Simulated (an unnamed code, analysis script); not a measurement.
# 1 ML Cr on Rh(111), fcc site, 1 substrate layer: how near to magnetism, part 2 of 2

Is 1 ML Cr on Rh(111), fcc site, 1 substrate layer magnetic, nearly magnetic or plainly paramagnetic? E(M) and M(B) tell.

unnamed code; LDA, PAW set soft_1 (files made for PBE).

So far. Step 8 (Total moment fixed at 0.955 μB): The energy is 50.4 meV from the state without spin, and the largest site carries 0.752 μB.

**9. Total moment fixed at 1.5 μB**

Level of this step: unnamed-code DFT, collinear, total moment fixed by two Fermi levels; LDA, PAW set soft_1; PAW set soft_1 (unnamed code).

input.yaml

```yaml
crystal:
  lattice:
    - [2.683965, 0.0, 0.0]
    - [-1.341983, 2.324382, 0.0]
    - [0.0, 0.0, 16.115081]
  atoms:
    - { symbol: Rh, position: [0.0, 0.0, 0.434376] }
    - { symbol: Cr, position: [0.666667, 0.333333, 0.565624], spin: 1.5 }
magnetization:
  spin_polarized: true
  initial_magnetization: 1.5
  spin_locking: { lock_magnetization: hard }
kpoints:
  mp_grid: { grid: [23, 23, 1] }
hamiltonian:
  xc: lda
  pseudopotentials: { kind: paw, paw: { folder: soft_1 }, xc_functional: pbe }
scf:
  occupations: { method: fermi_dirac, width: 0.1 }
  max_iter: 120
  convergence: { dr2_threshold: 1.0e-08 }
  lower_state_search: "off"
basis:
  ecutwfc: 420.0
```

On the command line:

```
> dft run input.yaml --threads 1 --pin off --max-ram 2560MiB --backend cpu --events-out ev --progress --plain --runs-dir out
```

Numbers of over 12 decimals in the logs are rounded to 6 here.

The log of the run:

```text
[...]
Crystal: 2 atoms, lattice volume = 100.535 Å³
Basis set: ecut = 420 eV, 2027 PW (Γ)
Bands: 21, of which v1, the nominal top of the filled ones, is band 16 counted from 1 (15 counted from 0)
Symmetry: 6 space group operations
[...]
k-points: 56 of 529 (time reversal used)
[...]
Starting moments: Σ|m| = 1.5 μB on 1 of 2 sites
[...]
Magnetization: 1.5000 μB (16.2500 up, 14.7500 down)
Absolute magnetization: 1.5569 μB (∫|ρ↑−ρ↓|, with the PAW one-centre terms)
[...]
Per-site moments (μB) at R_I (Å): [(0.023316, 1.081565), (1.238334, 1.081565)]
Free energy (F): -9599.200110 eV
[...]
Internal energy: -9599.062696 eV  (E = F + TS)
E sigma→0 (E₀):  -9599.131403 eV
Entropy (-TS):   -0.137414 eV (-68.707 meV/atom)
Fermi energy:    1.562732 (↑ 1.669481, ↓ 1.455983) eV
[...]
[key lines of the parts left out:]
SCF converged after 18 iterations
```

Run time: 44 s. Hardware: 1 thread of Arm Neoverse V1, shared host; peak memory 0.47 GiB.

The energy is 107 meV from the state without spin, and the largest site carries 1.24 μB.

The other 7 runs of this kind were made alike; their results stand in the table below.

**10. No field, tight threshold**

A field gives a second route to the same curve. A thousand tesla shift each spin by 58 meV, and the threshold is tightened so that small induced moments are resolved.

input.yaml, the sections that differ from step 9:

```yaml
crystal:
  lattice:
    - [2.683965, 0.0, 0.0]
    - [-1.341983, 2.324382, 0.0]
    - [0.0, 0.0, 16.115081]
  atoms:
    - { symbol: Rh, position: [0.0, 0.0, 0.434376] }
    - { symbol: Cr, position: [0.666667, 0.333333, 0.565624], spin: 0.3 }
magnetization:
  spin_polarized: true
scf:
  occupations: { method: fermi_dirac, width: 0.1 }
  max_iter: 120
  convergence: { dr2_threshold: 1.0e-10 }
  lower_state_search: "off"
# kpoints, hamiltonian, basis: as in step 9
```

The log of the run:

```text
[...]
Crystal: 2 atoms, lattice volume = 100.535 Å³
Basis set: ecut = 420 eV, 2027 PW (Γ)
Bands: 20, of which v1, the nominal top of the filled ones, is band 16 counted from 1 (15 counted from 0)
Symmetry: 6 space group operations
[...]
k-points: 56 of 529 (time reversal used)
[...]
Starting moments: Σ|m| = 0.3 μB on 1 of 2 sites
[...]
Magnetization: 0.0000 μB (15.5000 up, 15.5000 down)
Absolute magnetization: 0.0000 μB (∫|ρ↑−ρ↓|, with the PAW one-centre terms)
[...]
Per-site moments (μB) at R_I (Å): [(2.909840422934881e-7, 1.081565), (2.6102371773277464e-6, 1.081565)]
Free energy (F): -9599.307239 eV
[...]
Internal energy: -9599.210349 eV  (E = F + TS)
E sigma→0 (E₀):  -9599.258794 eV
Entropy (-TS):   -0.096890 eV (-48.445 meV/atom)
Fermi energy:    1.354094 eV
[...]
[key lines of the parts left out:]
SCF converged after 24 iterations
```

Wall time 49 s (1 thread); peak memory 0.46 GiB.

The net moment is 0 μB a cell.

**11. Field of 2000 T**

input.yaml: that of step 10 with these lines changed.

```diff
@@ -10,2 +10,3 @@
   spin_polarized: true
+  magnetic_field: 2000.0
 kpoints:
```

The log of the run:

```text
[...]
Crystal: 2 atoms, lattice volume = 100.535 Å³
Basis set: ecut = 420 eV, 2027 PW (Γ)
Bands: 20, of which v1, the nominal top of the filled ones, is band 16 counted from 1 (15 counted from 0)
Symmetry: 6 space group operations
[...]
k-points: 56 of 529 (time reversal used)
[...]
Starting moments: Σ|m| = 0.3 μB on 1 of 2 sites
[...]
k-point 0 ↑: bands = [... 12 lower, -0.5433, 0.1373, 0.2339, 0.2339, 1.2963, 1.2963, 2.1498, 2.1671, ... 4 higher]
  k-point 1 ↑: bands = [... 12 lower, -0.5347, 0.0479, 0.2589, 0.2803, 1.2594, 1.2842, 1.7346, 2.1705, ... 4 higher]
  k-point 2 ↑: bands = [... 12 lower, -0.5232, -0.1131, 0.3088, 0.3278, 1.0460, 1.2561, 1.6123, 2.1787, ... 4 higher]
  k-point 55 ↓: bands = [... 12 lower, -0.4958, 1.7236, 1.8973, 2.8952, 2.9332, 3.8293, 8.6992, 9.1957, ... 4 higher]
[key lines of the parts left out:]
SCF converged after 46 iterations
Magnetization: 2.4095 μB (16.7047 up, 14.2953 down)
Free energy (F): -9599.382807 eV
Fermi energy:    1.668718 eV
```

The job ended after 4.4 min (1 thread; peak memory 0.82 GiB).

The net moment is 2.41 μB a cell.

The other 2 runs of this kind were made alike; their results stand in the table below.

**12. E(M) and M(B)**

The energy less the state without spin by total moment:

| total moment (μB/cell) | energy less the state without spin (meV/cell) |
| --- | --- |
| 0.000 | 0 |
| 0.136 | 1.06 |
| 0.273 | 4.27 |
| 0.409 | 9.63 |
| 0.545 | 17.1 |
| 0.682 | 26.6 |
| 0.818 | 37.8 |
| 0.955 | 50.4 |
| 1.091 | 63.9 |
| 1.227 | 78.0 |
| 1.364 | 92.6 |
| 1.500 | 107 |

The field that holds a moment is half the difference of the two Fermi levels over μB.

Field that holds the moment against total moment:

| total moment (μB/cell) | field that holds the moment (T) |
| --- | --- |
| 0.136 | 269 |
| 0.273 | 544 |
| 0.409 | 817 |
| 0.545 | 1080 |
| 0.682 | 1317 |
| 0.818 | 1512 |
| 0.955 | 1661 |
| 1.091 | 1762 |
| 1.227 | 1821 |
| 1.364 | 1845 |
| 1.500 | 1844 |

Site moments:

| total (μB) | Rh no. 1 (μB) | Cr no. 2 (μB) |
| --- | --- | --- |
| 0.136 | 0.0094 | 0.1013 |
| 0.273 | 0.0188 | 0.2041 |
| 0.409 | 0.0274 | 0.3077 |
| 0.545 | 0.0346 | 0.4136 |
| 0.682 | 0.04 | 0.5232 |
| 0.818 | 0.0429 | 0.6353 |
| 0.955 | 0.0433 | 0.7515 |
| 1.091 | 0.0413 | 0.8698 |
| 1.227 | 0.037 | 0.9906 |
| 1.364 | 0.0309 | 1.114 |
| 1.5 | 0.0233 | 1.238 |

Table of total moment by field:

| field (T) | total moment (μB/cell) |
| --- | --- |
| 0 | 3.4e-6 |
| 500 | 0.251 |
| 1000 | 0.503 |
| 2000 | 2.41 |

A Landau fit E = a2 M² + a4 M⁴ + a6 M⁶ (meV, μB) and the Stoner form E ≈ M² (1/2N − I/4), with the slope taken at the first fixed moment:

Read from the output:

```yaml
density_of_states_at_the_fermi_level_no_spin: 2.876 states/eV/cell, both spins, broadened by the smearing
landau_coefficients_a2_a4_a6: 59.63, -4.724, -0.2821 meV/μB², meV/μB^4, meV/μB^6
r_m_s_miss_of_the_landau_fit: 0.1269 meV
stoner_parameter_i: 0.4666 eV, of the cell
i_n_2: 0.6711 I N / 2 from the slope at the first moment; over 1: unstable to a moment
```

**13. What came out**

```yaml
state_of_the_free_run: non-magnetic
net_moment_of_the_free_run: 0 μB
energy_of_the_free_run_from_the_state_without_spin: 0 meV a cell
lowest_of_the_fixed_moments_tried: M = 0 μB, 0 meV
dm_db_between_0_and_500_t: 0.503 μB a cell per 1000 T
```

In words: From parallel starts in this cell no moment survives, so no ferromagnetic state is found at this level (opposed orders were not tried); a cell moment of 0.5 μB costs 15 meV. E(M) is lowest at M = 0 and costs 107 meV at 1.5 μB. I·N/2 = 0.67 is under 1; exchange enhances the spin susceptibility by about 1/(1 − I·N/2) = 3.0. The field acts on spins alone. The 15 fixed-moment and field runs took 14 min of wall time, added up. Energies are free energies at a smearing of 0.1 eV, and with partly filled levels differences shift, at times strongly, as the smearing goes to zero. The cell was taken as built, with atoms unrelaxed. In doubt: the program's search for lower states was switched off, so a lower magnetic state than those reached may exist.

[Logs and program files are shortened in this print: banners, set-up blocks, solver, clock and traceback lines can be left out without a mark of their own.]

[Logs are printed without paths, hosts, clocks, repeated set-up lines and the standing remarks that a program may print on its own settings, such as how far it seeks lower states.]

[Hosts, paths, dates, database ids (printed as entryN), source tags and the programs' standing remarks are cut or masked in the printed files.]
